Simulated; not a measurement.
# F on Ir(111): change of the work function, part 2 of 4

Wanted: Δφ(θ) for F/Ir(111), starting from the fcc site.

Plane-wave DFT, PBE, built-in PAW.

So far, work function, upper face (eV): step 2 (the clean slab) 5.49.

## Step 3: Adsorbate added, k-mesh 4×4×1, coverage 0.111 ML

System of this step: Ir36F (F/Ir(111)). The cell holds 37 atoms: 36 Ir and 1 F. Its edges and angles: a = 8.146 Å, b = 8.146 Å, c = 25.940 Å, α = 90.0°, β = 90.0°, γ = 60.0°. Vacuum lies along c.

The clean slab as it ended is repeated in the plane and the adsorbate is set on one face; the cell's size fixes the coverage, and the k-mesh shrinks with it to keep the sampling density about even. Adsorbate and upper layers relax, since the dipole depends on the height.

Input file input.yaml:

```yaml
crystal:
  lattice:
    - [8.1458701194, 0.0, 0.0]
    - [4.0729350597, 7.0545304593, 0.0]
    - [0.0, 0.0, 25.9397185337]
  atoms:
    - { symbol: Ir, position: [0.0, 0.0, 0.3469582751] }
    - { symbol: Ir, position: [0.1111111111, 0.1111111111, 0.4324266287] }
    - { symbol: Ir, position: [0.2222222222, 0.2222222222, 0.5177954863] }
    - { symbol: Ir, position: [0.0, 0.0, 0.6027545313] }
    - { symbol: Ir, position: [0.0, 0.3333333333, 0.3469582751] }
    - { symbol: Ir, position: [0.1111111111, 0.4444444444, 0.4324266287] }
    - { symbol: Ir, position: [0.2222222222, 0.5555555556, 0.5177954863] }
    - { symbol: Ir, position: [0.0, 0.3333333333, 0.6027545313] }
    - { symbol: Ir, position: [0.0, 0.6666666667, 0.3469582751] }
    - { symbol: Ir, position: [0.1111111111, 0.7777777778, 0.4324266287] }
    - { symbol: Ir, position: [0.2222222222, 0.8888888889, 0.5177954863] }
    - { symbol: Ir, position: [0.0, 0.6666666667, 0.6027545313] }
    - { symbol: Ir, position: [0.3333333333, 0.0, 0.3469582751] }
    - { symbol: Ir, position: [0.4444444444, 0.1111111111, 0.4324266287] }
    - { symbol: Ir, position: [0.5555555556, 0.2222222222, 0.5177954863] }
    - { symbol: Ir, position: [0.3333333333, 0.0, 0.6027545313] }
    - { symbol: Ir, position: [0.3333333333, 0.3333333333, 0.3469582751] }
    - { symbol: Ir, position: [0.4444444444, 0.4444444444, 0.4324266287] }
    - { symbol: Ir, position: [0.5555555556, 0.5555555556, 0.5177954863] }
    - { symbol: Ir, position: [0.3333333333, 0.3333333333, 0.6027545313] }
    - { symbol: Ir, position: [0.3333333333, 0.6666666667, 0.3469582751] }
    - { symbol: Ir, position: [0.4444444444, 0.7777777778, 0.4324266287] }
    - { symbol: Ir, position: [0.5555555556, 0.8888888889, 0.5177954863] }
    - { symbol: Ir, position: [0.3333333333, 0.6666666667, 0.6027545313] }
    - { symbol: Ir, position: [0.6666666667, 0.0, 0.3469582751] }
    - { symbol: Ir, position: [0.7777777778, 0.1111111111, 0.4324266287] }
    - { symbol: Ir, position: [0.8888888889, 0.2222222222, 0.5177954863] }
    - { symbol: Ir, position: [0.6666666667, 0.0, 0.6027545313] }
    - { symbol: Ir, position: [0.6666666667, 0.3333333333, 0.3469582751] }
    - { symbol: Ir, position: [0.7777777778, 0.4444444444, 0.4324266287] }
    - { symbol: Ir, position: [0.8888888889, 0.5555555556, 0.5177954863] }
    - { symbol: Ir, position: [0.6666666667, 0.3333333333, 0.6027545313] }
    - { symbol: Ir, position: [0.6666666667, 0.6666666667, 0.3469582751] }
    - { symbol: Ir, position: [0.7777777778, 0.7777777778, 0.4324266287] }
    - { symbol: Ir, position: [0.8888888889, 0.8888888889, 0.5177954863] }
    - { symbol: Ir, position: [0.6666666667, 0.6666666667, 0.6027545313] }
    - { symbol: F, position: [0.1111111111, 0.1111111111, 0.6530417249] }
kpoints:
  mp_grid: { grid: [4, 4, 1] }
hamiltonian:
  xc: pbe
scf:
  occupations: { method: fermi_dirac, width: 0.1 }
  convergence: { dr2_threshold: 1.0e-08 }
efield:
  axis: 3
  dipole_correction: true
  ramp_position: 0.97
  ramp_width: 0.06
relax:
  f_tol: 0.02
  max_steps: 60
  constraints:
    - { sites: [0, 1, 4, 5, 8, 9, 12, 13, 16, 17, 20, 21, 24, 25, 28, 29, 32, 33] }
output:
  write_potential: true
  write_density: true
  volumetric_format: npy
```

Started as:

```
dft run input.yaml --threads 4 --pin off --max-ram 16384MiB --backend cpu --events-out ev --progress --plain --runs-dir out
```

Numbers of over 12 decimals in the logs are rounded to 6 here.

What it wrote:

```text
[...]
Crystal: 37 atoms, lattice volume = 1490.633 Å³
Basis set: ecut = 420 eV, 29169 PW (Γ), exchange–correlation on 120×120×360 points (8 copies of the dense FFT grid, shifted against one another)
Bands: 372, of which v1, the nominal top of the filled ones, is band 310 counted from 1 (309 counted from 0)
Symmetry: 6 space group operations
[...]
k-points: 4 of 16 (time reversal used)
[...]
SCF iter   1: F=—  HF=-430462.282031 eV  |F-HF|=—  |Δ(HF+E_count)|=         —  Δρ=6.82e-3  dr2=3.96e0  ethr=1.77e-3  p=0.089 e·Å  D=1.08e-2 V/Å  ΔV_dip=-0.28 eV  dr2_dipole=2.93e-4  V_vac-E_F(+/−)=4.91/5.19 eV  ⟨swp⟩=7.2  Hψ=6371  notcnv=0  defer=36
[...]
SCF iter  10: F=-430462.185706 eV  HF=-430462.185706 eV  |F-HF|=5.02e-8  |Δ(HF+E_count)|=   4.75e-8  Δρ=4.48e-7  dr2=3.73e-9  ethr=1.62e-12  p=0.064 e·Å  D=7.79e-3 V/Å  ΔV_dip=-0.20 eV  dr2_dipole=5.07e-11  V_vac-E_F(+/−)=5.30/5.50 eV  ⟨swp⟩=10.0  Hψ=10570  notcnv=0
SCF 1 converged in 10 iterations: F = -430462.185706 eV  dr2 = 3.73e-9
[...]
relax step   1: F+E_penalty+E_count = -430462.18570567 eV  Δ(F+E_penalty+E_count) = +0.000e0 eV  max|allowed force component| = 5.143e0 eV/Å  Δτ_max = 0.0000 Å  (10 SCF iters, accepted)
[...]
SCF iter  10: F=-430462.995161 eV  HF=-430462.995161 eV  |F-HF|=3.27e-8  |Δ(HF+E_count)|=   1.61e-7  Δρ=3.26e-7  dr2=1.96e-9  ethr=1.62e-12  p=0.009 e·Å  D=1.04e-3 V/Å  ΔV_dip=-0.03 eV  dr2_dipole=4.97e-13  V_vac-E_F(+/−)=5.48/5.50 eV  ⟨swp⟩=9.8  Hψ=10099  notcnv=0
SCF 2 converged in 10 iterations: F = -430462.995161 eV  dr2 = 1.96e-9
[...]
relax step   2: F+E_penalty+E_count = -430462.99516098 eV  Δ(F+E_penalty+E_count) = -8.095e-1 eV  max|allowed force component| = 1.820e0 eV/Å  Δτ_max = 0.1798 Å  (10 SCF iters, accepted)
SCF iter   1: F=—  HF=-430463.285570 eV  |F-HF|=—  |Δ(HF+E_count)|=         —  Δρ=3.30e-3  dr2=2.27e-1  ethr=7.61e-4  p=0.009 e·Å  D=1.04e-3 V/Å  ΔV_dip=-0.03 eV  dr2_dipole=3.09e-2  V_vac-E_F(+/−)=5.48/5.51 eV  ⟨swp⟩=4.0  Hψ=2873  notcnv=0  defer=68
[...]
SCF iter  10: F=-430463.237650 eV  HF=-430463.237650 eV  |F-HF|=8.25e-8  |Δ(HF+E_count)|=   2.02e-7  Δρ=2.53e-7  dr2=1.25e-9  ethr=1.62e-12  p=-0.046 e·Å  D=-5.60e-3 V/Å  ΔV_dip=0.15 eV  dr2_dipole=2.43e-11  V_vac-E_F(+/−)=5.65/5.51 eV  ⟨swp⟩=9.5  Hψ=9984  notcnv=0
SCF 3 converged in 10 iterations: F = -430463.237650 eV  dr2 = 1.25e-9
[...]
relax step   3: F+E_penalty+E_count = -430463.23765021 eV  Δ(F+E_penalty+E_count) = -2.425e-1 eV  max|allowed force component| = 5.020e-1 eV/Å  Δτ_max = 0.1470 Å  (10 SCF iters, accepted)
[...]
relax step   4: F+E_penalty+E_count = -430463.26632788 eV  Δ(F+E_penalty+E_count) = -2.868e-2 eV  max|allowed force component| = 6.139e-2 eV/Å  Δτ_max = 0.0813 Å  (9 SCF iters, accepted)
SCF iter   1: F=—  HF=-430463.265790 eV  |F-HF|=—  |Δ(HF+E_count)|=         —  Δρ=3.15e-4  dr2=2.98e-3  ethr=5.02e-6  p=-0.080 e·Å  D=-9.73e-3 V/Å  ΔV_dip=0.25 eV  dr2_dipole=3.39e-4  V_vac-E_F(+/−)=5.76/5.51 eV  ⟨swp⟩=2.0  Hψ=2576  notcnv=0  defer=68
[...]
SCF iter   7: F=-430463.267105 eV  HF=-430463.267105 eV  |F-HF|=4.23e-8  |Δ(HF+E_count)|=   1.13e-7  Δρ=5.00e-7  dr2=6.02e-9  ethr=1.62e-12  p=-0.081 e·Å  D=-9.78e-3 V/Å  ΔV_dip=0.25 eV  dr2_dipole=1.78e-11  V_vac-E_F(+/−)=5.76/5.51 eV  ⟨swp⟩=10.0  Hψ=10665  notcnv=0
SCF 5 converged in 7 iterations: F = -430463.267105 eV  dr2 = 6.02e-9
relax step   5: F+E_penalty+E_count = -430463.26710463 eV  Δ(F+E_penalty+E_count) = -7.768e-4 eV  max|allowed force component| = 1.705e-2 eV/Å  Δτ_max = 0.0072 Å  (7 SCF iters, accepted)
NSCF: frozen V_eff on 4 k-points
[...]
SCF converged after 7 iterations
Free energy (F): -430463.267105 eV
[...]
Internal energy: -430462.041720 eV  (E = F + TS)
E sigma→0 (E₀):  -430462.654412 eV
Entropy (-TS):   -1.225385 eV (-33.119 meV/atom)
Fermi energy:    5.146595 eV
Dipole field:    D = -0.009786 V/Å  (p = -0.080611 e·Å, saw-weighted, corrected)
Work function:   Φ+ = 5.7646 eV   Φ− = 5.5107 eV
[...]
--- Forces (eV/Å), atoms counted from 1 ---
  atom   1  Ir     0.01328526     0.00767025     0.09635551
  atom   2  Ir    -0.00000000     0.00000000    -0.20526493
  atom   3  Ir    -0.00470212    -0.00271477    -0.00117740
  atom   4  Ir     0.00421554     0.00243384     0.00164530
  atom   5  Ir     0.00000000    -0.01534050     0.09635551
  atom   6  Ir    -0.05937178     0.13577870    -0.12017387
  atom   7  Ir    -0.00188227     0.00108673    -0.00529064
  atom   8  Ir    -0.00000000    -0.00486768     0.00164530
  atom   9  Ir     0.08631411    -0.04983347     0.14075167
  atom  10  Ir    -0.14727369    -0.01647188    -0.12017387
  atom  11  Ir    -0.00000000     0.00542954    -0.00117740
  atom  12  Ir    -0.00498499     0.00287808     0.01705127
  atom  13  Ir    -0.01328526     0.00767025     0.09635551
  atom  14  Ir     0.08790192    -0.11930682    -0.12017387
  atom  15  Ir    -0.00000000    -0.00217346    -0.00529064
  atom  16  Ir    -0.00421554     0.00243384     0.00164530
  atom  17  Ir    -0.00203262    -0.00117353     0.13498422
  atom  18  Ir    -0.00000000     0.00000000    -0.16245146
  atom  19  Ir     0.00188227     0.00108673    -0.00529064
  atom  20  Ir     0.00347465     0.00200609    -0.00626067
  atom  21  Ir     0.00000000     0.00234707     0.13498422
  atom  22  Ir     0.14727369    -0.01647188    -0.12017387
  atom  23  Ir    -0.00899486     0.00519318     0.00253667
  atom  24  Ir    -0.00000000    -0.00401218    -0.00626067
  atom  25  Ir     0.00000000     0.09966695     0.14075167
  atom  26  Ir    -0.08790192    -0.11930682    -0.12017387
  atom  27  Ir     0.00470212    -0.00271477    -0.00117740
  atom  28  Ir     0.00000000    -0.00575617     0.01705127
  atom  29  Ir     0.00203262    -0.00117353     0.13498422
  atom  30  Ir     0.05937178     0.13577870    -0.12017387
  atom  31  Ir     0.00000000    -0.01038637     0.00253667
  atom  32  Ir    -0.00347465     0.00200609    -0.00626067
  atom  33  Ir    -0.08631411    -0.04983347     0.14075167
  atom  34  Ir    -0.00000000     0.00000000    -0.04482963
  atom  35  Ir     0.00899486     0.00519318     0.00253667
  atom  36  Ir     0.00498499     0.00287808     0.01705127
  atom  37  F     -0.00000000     0.00000000    -0.00820753
  max |Σ_I F_I| component: 8.98e-6 eV/Å
--- Band table (eV) ---
  k-point 0: bands = [... 306 lower, 4.8896, 4.9895, 4.9895, 5.0470, 5.0750, 5.1391, 5.1485, 5.1485, ... 58 higher]
  k-point 1: bands = [... 306 lower, 4.8468, 5.0549, 5.0762, 5.1938, 5.2197, 5.2427, 5.2585, 5.2621, ... 58 higher]
  k-point 2: bands = [... 306 lower, 4.8925, 4.9670, 5.2208, 5.2227, 5.2465, 5.2561, 5.2699, 5.2754, ... 58 higher]
  k-point 3: bands = [... 306 lower, 4.9604, 5.0715, 5.2104, 5.2696, 5.3137, 5.4299, 5.4310, 5.4744, ... 58 higher]
--- Relaxed structure (5 steps of the walk, 5 accepted, 0 SCFs on fresh bases) ---
  F+E_penalty+E_count = -430463.26710463 eV   max|allowed force component| = 1.705e-2 eV/Å
  atoms:
    - { symbol: Ir, position: [1.1111113280699722e-11, 1.1111113280699718e-11, 0.3469582751] }
    - { symbol: Ir, position: [0.111111, 0.111111, 0.432427] }
    - { symbol: Ir, position: [0.222162, 0.222162, 0.517457] }
    - { symbol: Ir, position: [-0.00296559, -0.00296559, 0.602783] }
    - { symbol: Ir, position: [1.1111084274872951e-11, 0.333333, 0.3469582751] }
    - { symbol: Ir, position: [0.111111, 0.444444, 0.432427] }
    - { symbol: Ir, position: [0.222480, 0.555426, 0.517583] }
    - { symbol: Ir, position: [-0.00296559, 0.339265, 0.602783] }
    - { symbol: Ir, position: [-2.2222224060897133e-11, 0.666667, 0.3469582751] }
    - { symbol: Ir, position: [0.111111, 0.777778, 0.432427] }
    - { symbol: Ir, position: [0.222162, 0.889010, 0.517457] }
    - { symbol: Ir, position: [0.00106895, 0.666132, 0.602676] }
    - { symbol: Ir, position: [0.333333, 1.1111113280699718e-11, 0.3469582751] }
    - { symbol: Ir, position: [0.444444, 0.111111, 0.432427] }
    - { symbol: Ir, position: [0.555426, 0.222480, 0.517583] }
    - { symbol: Ir, position: [0.339265, -0.00296559, 0.602783] }
    - { symbol: Ir, position: [0.333333, 0.333333, 0.3469582751] }
    - { symbol: Ir, position: [0.444444, 0.444444, 0.432427] }
    - { symbol: Ir, position: [0.555426, 0.555426, 0.517583] }
    - { symbol: Ir, position: [0.334206, 0.334206, 0.602488] }
    - { symbol: Ir, position: [0.333333, 0.666667, 0.3469582751] }
    - { symbol: Ir, position: [0.444444, 0.777778, 0.432427] }
    - { symbol: Ir, position: [0.552888, 0.890223, 0.518819] }
    - { symbol: Ir, position: [0.334206, 0.664922, 0.602488] }
    - { symbol: Ir, position: [0.666667, -2.2222204306928896e-11, 0.3469582751] }
    - { symbol: Ir, position: [0.777778, 0.111111, 0.432427] }
    - { symbol: Ir, position: [0.889010, 0.222162, 0.517457] }
    - { symbol: Ir, position: [0.666132, 0.00106895, 0.602676] }
    - { symbol: Ir, position: [0.666667, 0.333333, 0.3469582751] }
    - { symbol: Ir, position: [0.777778, 0.444444, 0.432427] }
    - { symbol: Ir, position: [0.890223, 0.552888, 0.518819] }
    - { symbol: Ir, position: [0.664922, 0.334206, 0.602488] }
    - { symbol: Ir, position: [0.666667, 0.666667, 0.3469582751] }
    - { symbol: Ir, position: [0.777778, 0.777778, 0.432427] }
    - { symbol: Ir, position: [0.890223, 0.890223, 0.518819] }
    - { symbol: Ir, position: [0.666132, 0.666132, 0.602676] }
    - { symbol: F, position: [0.111111, 0.111111, 0.668864] }
```

Elapsed: 6.4 min, on 4 threads of Intel Xeon Platinum 8375C at 2.90GHz (Ice Lake), shared host; peak memory 9.4 GiB; 19 min of CPU time.

This run has no spin polarisation although its electron count is odd.

Relaxation path:

```
step  energy less that of the first step (eV)  largest force component (eV/Å)
   1                                   0.0000                          5.1426
   2                                  -0.8095                          1.8203
   3                                  -1.0519                          0.5020
   4                                  -1.0806                          0.0614
   5                                  -1.0814                          0.0171
```

The run keeps the 6 symmetry operations that it works with, so distortions that break them were not tested.

The atoms that moved most (Å):

```
atom      dx      dy      dz  length
 F37   0.000   0.000   0.410   0.410
 Ir4  -0.036  -0.021   0.001   0.042
 Ir8   0.000   0.042   0.001   0.042
Ir16   0.036  -0.021   0.001   0.042
Ir23  -0.016   0.009   0.027   0.033
Ir31   0.000  -0.019   0.027   0.033
Ir35   0.016   0.009   0.027   0.033
Ir32  -0.011   0.006  -0.007   0.014
```

Final coordinates:

```xyz
37
Lattice="8.1459 0.0000 0.0000 4.0729 7.0545 0.0000 0.0000 0.0000 25.9397" Properties=species:S:1:pos:R:3
Ir    0.0000    0.0000    9.0000
Ir    1.3576    0.7838   11.2170
Ir    2.7146    1.5672   13.4227
Ir   -0.0362   -0.0209   15.6360
Ir    1.3576    2.3515    9.0000
Ir    2.7153    3.1353   11.2170
Ir    4.0745    3.9183   13.4260
Ir    1.3576    2.3934   15.6360
Ir    2.7153    4.7030    9.0000
Ir    4.0729    5.4869   11.2170
Ir    5.4306    6.2715   13.4227
Ir    2.7218    4.6992   15.6332
Ir    2.7153    0.0000    9.0000
Ir    4.0729    0.7838   11.2170
Ir    5.4306    1.5695   13.4260
Ir    2.7515   -0.0209   15.6360
Ir    4.0729    2.3515    9.0000
Ir    5.4306    3.1353   11.2170
Ir    6.7866    3.9183   13.4260
Ir    4.0836    2.3577   15.6284
Ir    5.4306    4.7030    9.0000
Ir    6.7882    5.4869   11.2170
Ir    8.1296    6.2801   13.4580
Ir    5.4306    4.6907   15.6284
Ir    5.4306    0.0000    9.0000
Ir    6.7882    0.7838   11.2170
Ir    8.1466    1.5672   13.4227
Ir    5.4306    0.0075   15.6332
Ir    6.7882    2.3515    9.0000
Ir    8.1459    3.1353   11.2170
Ir    9.5035    3.9004   13.4580
Ir    6.7776    2.3577   15.6284
Ir    8.1459    4.7030    9.0000
Ir    9.5035    5.4869   11.2170
Ir   10.8775    6.2801   13.4580
Ir    8.1393    4.6992   15.6332
F     1.3576    0.7838   17.3501
```

Numbers from this step:

| Item | Value |
| --- | --- |
| energy at zero smearing | -430462.6544 eV |
| work function, upper face | 5.765 eV |
| work function, lower face | 5.511 eV |
| dipole along the normal | -0.08061 e·Å |
| step between the vacuum levels | 0.2538 eV |

Running mean over 2.217 Å of the planar mean; the ramp of the sawtooth is left out. The electron's electrostatic potential energy less the Fermi level by z:

```
z (Å)  electron's electrostatic potential energy less the Fermi level (eV)
  3.5                                                                 5.51
  4.0                                                                 5.51
  4.5                                                                 5.51
  5.0                                                                 5.51
  5.5                                                                 5.49
  6.0                                                                 5.43
  6.5                                                                 5.21
  7.0                                                                 4.27
  7.5                                                                0.822
  8.0                                                                -5.48
  8.5                                                                -10.8
  9.0                                                                -12.7
  9.5                                                                -13.1
 10.0                                                                -13.3
 10.5                                                                -13.4
 11.0                                                                -13.5
 11.5                                                                -13.6
 12.0                                                                -13.6
 12.5                                                                -13.6
 13.0                                                                -13.6
 13.5                                                                -13.6
 14.0                                                                -13.6
 14.5                                                                -13.6
 15.0                                                                -13.4
 15.5                                                                -13.0
 16.0                                                                -11.9
 16.5                                                                -7.58
 17.0                                                                -1.16
 17.5                                                                 3.31
 18.0                                                                 4.81
 18.5                                                                 5.40
 19.0                                                                 5.70
 19.5                                                                 5.75
 20.0                                                                 5.76
 20.5                                                                 5.76
 21.0                                                                 5.76
 21.5                                                                 5.76
 22.0                                                                 5.76
 22.5                                                                 5.76
```

The relaxation took 5 steps and lowered the energy by 1.1 eV; the largest force on the free atoms ends at 0.017 eV/Å.

The covered face has 5.76 eV, +0.28 eV against the clean one; the bare back face has moved by +0.02 eV, a measure of how thin the slab is.

(Part 2 of 4 ends here.)

[Logs are printed without paths, hosts, clocks, repeated set-up lines and the standing remarks that a program may print on its own settings, such as how far it seeks lower states.]

[Hosts, paths, dates, database ids (printed as entryN), source tags and the programs' standing remarks are cut or masked in the printed files.]

[Maps of the electrostatic potential energy from the program leave out the sawtooth potential of an applied field or a dipole correction, so their vacuum need not be flat; planar profiles and work functions include it.]
